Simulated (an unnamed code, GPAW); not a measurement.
# Ballistic transport through a Ga chain with a Si atom bridging one bond, from relaxation to T(E), part 2 of 4

Wanted: T(E) of a Ga chain with a Si atom bridging one bond at a relaxed geometry in two programs, beside the unrelaxed structure.

GPAW 26.7.0 and the unnamed code; unnamed-code plane waves; relaxation of the junction with the lead ends held (the session's first sound run).

So far. Step 2 (Relaxation): The relaxation lowered the energy of the cell by 0.553 eV.

**3. Plane-wave reference (PBE)**

Plane waves give the reference curve, free of the bias of atom-centred orbitals.

This step: unnamed-code plane waves; Landauer transmission by layers, zero bias (unnamed code).

File input.yaml:

```yaml
crystal:
  lattice:
    - [9.0, 0.0, 0.0]
    - [0.0, 9.0, 0.0]
    - [0.0, 0.0, 30.8]
  atoms:
    - { symbol: Ga, position: [0.5, 0.5, 0.0413961039] }
    - { symbol: Ga, position: [0.5, 0.5, 0.1241883117] }
    - { symbol: Ga, position: [0.5, 0.5, 0.2069805195] }
    - { symbol: Ga, position: [0.5, 0.5, 0.2897727273] }
    - { symbol: Ga, position: [0.679225279, 0.4847330119, 0.3548671407] }
    - { symbol: Ga, position: [0.6556377063, 0.4876719739, 0.438578485] }
    - { symbol: Si, position: [0.8049747684, 0.477617303, 0.500168209] }
    - { symbol: Ga, position: [0.6556129552, 0.4884034397, 0.5616132483] }
    - { symbol: Ga, position: [0.6797221716, 0.4871005692, 0.6452847291] }
    - { symbol: Ga, position: [0.5, 0.5, 0.7102272727] }
    - { symbol: Ga, position: [0.5, 0.5, 0.7930194805] }
    - { symbol: Ga, position: [0.5, 0.5, 0.8758116883] }
    - { symbol: Ga, position: [0.5, 0.5, 0.9586038961] }
kpoints:
  mp_grid: { grid: [1, 1, 3] }
hamiltonian:
  xc: pbe
scf:
  occupations: { method: fermi_dirac, width: 0.1 }
output:
  transmission:
    leads: [[0, 1]]
    e_range: [-2, 2]
    de: 0.025
    kmesh: [1, 1]
    reduced_basis: true
  write_potential: true
  write_density: true
  volumetric_format: npy
```

Launch:

```console
$ dft run input.yaml --threads 4 --pin off --max-ram 8192MiB --backend cpu --events-out ev --progress --plain --runs-dir out
```

Numbers of over 12 decimals in the logs are rounded to 6 here.

What it wrote:

```text
[...]
Crystal: 13 atoms, lattice volume = 2494.800 Å³
Basis set: ecut = 420 eV, 48675 PW (Γ)
Bands: 96, of which v1, the nominal top of the filled ones, is band 80 counted from 1 (79 counted from 0)
Symmetry: 1 space group operations
[...]
k-points: 2 of 3 (time reversal used)
[...]
SCF iter   1: F=—  HF=-46015.993547 eV  |F-HF|=—  |Δ(HF+E_count)|=         —  Δρ=2.17e-3  dr2=1.04e0  ethr=1.77e-3  ⟨swp⟩=6.5  Hψ=656  notcnv=0
[...]
SCF iter  11: F=-46015.904172 eV  HF=-46015.904172 eV  |F-HF|=8.12e-8  |Δ(HF+E_count)|=   3.51e-9  Δρ=8.43e-7  dr2=8.78e-8  ethr=6.25e-11  ⟨swp⟩=6.0  Hψ=456  notcnv=0
SCF 1 converged in 11 iterations: F = -46015.904172 eV  dr2 = 8.78e-8
[...]
transmission: 39 of 234 steps passed
transmission: 78 of 234 steps passed
[...]
transmission: 234 of 234 steps passed
WARN: The output density's exchange-correlation potential varies sharply where the density is thin. Do not read a vacuum level from v_tot or v_xc, or from such a field of the output density. On a cell that repeats whose density bears no net charge and no dipole along the vacuum's axis use v_es (v_loc + v_h of the components); under efield.dipole_correction with no amplitude use v_es + v_field, which holds any externa [...]
SCF converged after 11 iterations
Free energy (F): -46015.904172 eV
[...]
Internal energy: -46015.279728 eV  (E = F + TS)
E sigma→0 (E₀):  -46015.591950 eV
Entropy (-TS):   -0.624444 eV (-48.034 meV/atom)
Fermi energy:    -2.610320 eV
[...]
--- Band table (eV) ---
  k-point 0: bands = [... 76 lower, -3.0265, -2.8092, -2.7362, -2.7181, -2.5506, -2.4736, -2.3714, -2.1998, ... 12 higher]
  k-point 1: bands = [... 76 lower, -3.0248, -2.8341, -2.7716, -2.6629, -2.5366, -2.4648, -2.4019, -2.1467, ... 12 higher]
--- Transmission ---
  basis      : 717 plane waves across, 39 finite elements along
  points     : 1, standing for a mesh of 1 x 1
  filling    : by the input's occupations and mesh, since the crystals that have channels conduct as metals do. If one of these is a semiconductor, that mesh has misplaced its level
  energies   : 161 from -2.000000 to 2.000000 eV about the Fermi level, 0.025000 eV apart; the leads are filled to 0.000000 eV, and channels, transmission and decay are at 0.000000 eV
  crystal 0  : Ga1, at the sites [0, 1], period 2.5500 Å, over 20.40 Å; its Hamiltonian steps by up to 5.2 meV
    offset         : up to 0.0000 Å between an atom of the period and one for which it stands
    filled         : 30.4 meV over the level at which it is neutral
    channels       : 3.000000e0 a spin
    conductance    : 2.8696e14 S/m² at 300 K; may be off by some 0.0 % by where its bands' edges are placed, 0.0 % from the distance to neutral
  junction   : crystal 0 to crystal 0, 0.70 to 28.95 Å
    transmission   : 7.261705e-1 a spin
    error estimate : 2.407372e-4 a spin from the reduction of the transverse basis, at the most 7.517754e-4 at -0.125000 eV
    conductance    : 6.9486e13 S/m² at 300 K (6.9486e13 on every other energy)
    error estimate : 0.0 % from the energy spacing and 0.0 % from band edges of the leads and from resonances (wavevectors taken as independent; lower de), 0.1 % from the reduction of the transverse basis, 1.4 % from the steps of its leads' Hamiltonians or their offsets (lay more layers), 3.9 % from the distance to neutral
    resistance     : 1.0906e-2 Ω µm² beyond half of each lead's own
```

Run time: 96 s. Hardware: 4 threads of Arm Neoverse V1, shared host; peak memory 2.5 GiB.

This step gave:

| Item | Value |
| --- | --- |
| smearing term TS | 0.6244 eV |
| lead level | 0 eV from the Fermi level |
| transmission at the Fermi level (one spin) | 0.7262 |
| open channels of the lead at the Fermi level (one spin) | 3 |
| step of the potential along the lead | 5.2 meV |
| offset of the lead | 0 Å |
| filling of the lead less its bulk value, in size | 30.4 meV |
| conductance | 0.7264 G₀ |

One spin. Table of transmission, zone mean by energy, zero at the Fermi level:

| energy (eV) | transmission, zone mean |
| --- | --- |
| -2.000 | 0.0651 |
| -1.900 | 0.0335 |
| -1.800 | 0.0148 |
| -1.700 | 0.00483 |
| -1.600 | 5.9e-4 |
| -1.500 | 0 |
| -1.400 | 0.00359 |
| -1.300 | 0.0108 |
| -1.200 | 0.0210 |
| -1.100 | 0.0358 |
| -1.000 | 0.0572 |
| -0.900 | 0.0878 |
| -0.800 | 0.125 |
| -0.700 | 0.0849 |
| -0.600 | 0.760 |
| -0.575 | 0.857 |
| -0.500 | 0.719 |
| -0.400 | 0.331 |
| -0.300 | 0.108 |
| -0.200 | 0.455 |
| -0.100 | 0.632 |
| 0.000 | 0.726 |
| 0.100 | 0.822 |
| 0.200 | 0.932 |
| 0.300 | 1.05 |
| 0.400 | 1.16 |
| 0.500 | 1.26 |
| 0.600 | 1.33 |
| 0.700 | 1.37 |
| 0.800 | 1.38 |
| 0.900 | 1.37 |
| 1.000 | 1.34 |
| 1.100 | 1.32 |
| 1.200 | 1.31 |
| 1.300 | 1.31 |
| 1.400 | 1.33 |
| 1.500 | 1.37 |
| 1.600 | 1.43 |
| 1.700 | 1.51 |
| 1.800 | 1.61 |
| 1.900 | 1.74 |
| 2.000 | 1.89 |

One spin. Table of open channels, zone mean by energy, zero at the Fermi level:

| energy (eV) | open channels, zone mean |
| --- | --- |
| -2.000 | 1 |
| -1.900 | 1 |
| -1.800 | 1 |
| -1.700 | 1 |
| -1.600 | 1 |
| -1.500 | 0 |
| -1.400 | 1 |
| -1.300 | 1 |
| -1.200 | 1 |
| -1.100 | 1 |
| -1.000 | 1 |
| -0.900 | 1 |
| -0.800 | 1 |
| -0.700 | 1 |
| -0.600 | 1 |
| -0.500 | 1 |
| -0.400 | 1 |
| -0.300 | 1 |
| -0.200 | 3 |
| -0.100 | 3 |
| 0.000 | 3 |
| 0.100 | 3 |
| 0.200 | 3 |
| 0.300 | 3 |
| 0.400 | 3 |
| 0.500 | 3 |
| 0.600 | 3 |
| 0.700 | 3 |
| 0.800 | 3 |
| 0.900 | 3 |
| 1.000 | 3 |
| 1.100 | 3 |
| 1.200 | 3 |
| 1.300 | 3 |
| 1.400 | 3 |
| 1.500 | 3 |
| 1.600 | 3 |
| 1.700 | 3 |
| 1.800 | 3 |
| 1.900 | 3 |
| 2.000 | 3 |

Crystal 0, spin -, k parallel (0, 0); distinct values, listed up to 1.5 1/Å. The Im kz of the slowest decaying states by energy, zero at the Fermi level:

| energy (eV) | decay 1 (Å⁻¹) | decay 2 (Å⁻¹) | decay 3 (Å⁻¹) | decay 4 (Å⁻¹) |
| --- | --- | --- | --- | --- |
| -2.000 | 0.644 | 0.645 | 1.14 | 1.27 |
| -1.800 | 0.607 | 0.608 | 1.12 | 1.25 |
| -1.600 | 0.567 | 0.568 | 1.09 | 1.23 |
| -1.400 | 0.523 | 0.525 | 1.07 | 1.20 |
| -1.200 | 0.476 | 0.478 | 1.04 | 1.18 |
| -1.000 | 0.422 | 0.425 | 1.02 | 1.16 |
| -0.800 | 0.361 | 0.364 | 0.989 | 1.14 |
| -0.600 | 0.286 | 0.289 | 0.962 | 1.11 |
| -0.400 | 0.181 | 0.186 | 0.934 | 1.09 |
| -0.200 | 0.905 | 1.06 | 1.18 | 1.18 |
| 0.000 | 0.875 | 1.04 | 1.16 | 1.16 |
| 0.200 | 0.844 | 1.01 | 1.13 | 1.13 |
| 0.400 | 0.812 | 0.987 | 1.11 | 1.11 |
| 0.600 | 0.778 | 0.960 | 1.09 | 1.09 |
| 0.800 | 0.743 | 0.932 | 1.06 | 1.06 |
| 1.000 | 0.706 | 0.904 | 1.04 | 1.04 |
| 1.200 | 0.668 | 0.874 | 1.01 | 1.02 |
| 1.400 | 0.626 | 0.843 | 0.987 | 0.990 |
| 1.600 | 0.582 | 0.811 | 0.959 | 0.963 |
| 1.800 | 0.535 | 0.778 | 0.931 | 0.937 |
| 2.000 | 0.482 | 0.743 | 0.902 | 0.909 |

Crystal 0, spin -, k parallel (0, 0). Table of Re kz of states that move upwards by energy, zero at the Fermi level:

| energy (eV) | channel 1 (Å⁻¹) | channel 2 (Å⁻¹) | channel 3 (Å⁻¹) |
| --- | --- | --- | --- |
| -2.000 | 1.18 | - | - |
| -1.900 | 1.19 | - | - |
| -1.800 | 1.20 | - | - |
| -1.700 | 1.21 | - | - |
| -1.600 | 1.22 | - | - |
| -1.500 | - | - | - |
| -1.400 | -1.23 | - | - |
| -1.300 | -1.21 | - | - |
| -1.200 | -1.20 | - | - |
| -1.100 | -1.19 | - | - |
| -1.000 | -1.18 | - | - |
| -0.900 | -1.17 | - | - |
| -0.800 | -1.16 | - | - |
| -0.700 | -1.16 | - | - |
| -0.600 | -1.15 | - | - |
| -0.500 | -1.14 | - | - |
| -0.400 | -1.13 | - | - |
| -0.300 | -1.12 | - | - |
| -0.200 | -1.11 | 0.120 | 0.128 |
| -0.100 | -1.10 | 0.198 | 0.202 |
| 0.000 | -1.09 | 0.253 | 0.256 |
| 0.100 | -1.08 | 0.298 | 0.301 |
| 0.200 | -1.07 | 0.337 | 0.340 |
| 0.300 | -1.06 | 0.372 | 0.375 |
| 0.400 | -1.05 | 0.405 | 0.407 |
| 0.500 | -1.04 | 0.435 | 0.437 |
| 0.600 | -1.04 | 0.463 | 0.465 |
| 0.700 | -1.03 | 0.489 | 0.491 |
| 0.800 | -1.02 | 0.515 | 0.517 |
| 0.900 | -1.01 | 0.539 | 0.541 |
| 1.000 | -1.00 | 0.562 | 0.564 |
| 1.100 | -0.991 | 0.585 | 0.586 |
| 1.200 | -0.983 | 0.606 | 0.608 |
| 1.300 | -0.974 | 0.627 | 0.629 |
| 1.400 | -0.966 | 0.648 | 0.649 |
| 1.500 | -0.957 | 0.668 | 0.669 |
| 1.600 | -0.949 | 0.687 | 0.688 |
| 1.700 | -0.940 | 0.706 | 0.707 |
| 1.800 | -0.932 | 0.724 | 0.726 |
| 1.900 | -0.924 | 0.743 | 0.744 |
| 2.000 | -0.916 | 0.760 | 0.762 |

The electrostatic potential energy of an electron (with the applied field's), less the Fermi level, planar mean oscillates, so the rows of the table below give means over windows of 1 Å about each position, cut where the curve ends. Its maxima inside the range that stand out by 2 % of the span (Å: eV): 2.6: 3.64, 5.1: 3.62, 7.7: 3.61, 10.0: 3.28, 12.3: 3.80, 14.5: 3.72, 16.3: 3.71, 18.5: 3.80, 20.8: 3.28, 23.1: 3.61, 25.7: 3.62, 28.2: 3.64. Its minima: 1.3: 2.62, 3.9: 2.62, 6.4: 2.60, 9.0: 2.64, 10.8: 2.63, 13.4: 2.96, 15.4: 2.71, 17.4: 2.96, 20.0: 2.63, 21.8: 2.64, 24.4: 2.60, 26.9: 2.62, 29.5: 2.62.

The electrostatic potential energy of an electron (with the applied field's), less the Fermi level, planar mean by z; means over each step:

| z (Å) | electrostatic potential energy of an electron (with the applied field's), less the Fermi level, planar mean (eV) |
| --- | --- |
| 0 | 3.51 |
| 1 | 2.81 |
| 2 | 3.19 |
| 3 | 3.28 |
| 4 | 2.76 |
| 5 | 3.48 |
| 6 | 2.85 |
| 7 | 3.07 |
| 8 | 3.34 |
| 9 | 2.73 |
| 10 | 3.10 |
| 11 | 2.74 |
| 12 | 3.58 |
| 13 | 3.25 |
| 14 | 3.31 |
| 15 | 3.16 |
| 16 | 3.33 |
| 17 | 3.18 |
| 18 | 3.41 |
| 19 | 3.42 |
| 20 | 2.74 |
| 21 | 3.10 |
| 22 | 2.75 |
| 23 | 3.46 |
| 24 | 2.89 |
| 25 | 3.02 |
| 26 | 3.39 |
| 27 | 2.72 |
| 28 | 3.43 |
| 29 | 3.00 |
| 30 | 2.96 |

The valence density, planar mean oscillates, so the rows of the table below give means over windows of 2.57 Å about each position, cut where the curve ends. Its maxima inside the range that stand out by 2 % of the span (Å: e/Å³): 1.3: 0.216, 3.9: 0.215, 6.4: 0.213, 9.0: 0.211, 11.0: 0.211, 13.5: 0.214, 17.3: 0.213, 19.8: 0.211, 21.8: 0.211, 24.4: 0.213, 26.9: 0.215, 29.5: 0.216. Its minima: 2.6: 0.0138, 5.1: 0.0138, 7.7: 0.0136, 10.0: 0.0235, 12.3: 0.0134, 15.4: 0.0253, 18.5: 0.0134, 20.8: 0.0236, 23.1: 0.0136, 25.7: 0.0138, 28.2: 0.0138.

Valence density, planar mean against z; means over each step:

| z (Å) | valence density, planar mean (e/Å³) |
| --- | --- |
| 1.28 | 0.0626 |
| 3.85 | 0.0626 |
| 6.42 | 0.0625 |
| 8.99 | 0.0657 |
| 11.56 | 0.0627 |
| 14.13 | 0.0683 |
| 16.70 | 0.0684 |
| 19.27 | 0.0628 |
| 21.84 | 0.0655 |
| 24.41 | 0.0625 |
| 26.98 | 0.0626 |
| 29.55 | 0.0663 |

T at the Fermi level is 0.726 of 3 open channels a spin.

(Continued in part 3 of 4.)

[Logs are printed without paths, hosts, clocks, repeated set-up lines and the standing remarks that a program may print on its own settings, such as how far it seeks lower states.]

[Hosts, paths, dates, database ids (printed as entryN), source tags and the programs' standing remarks are cut or masked in the printed files.]
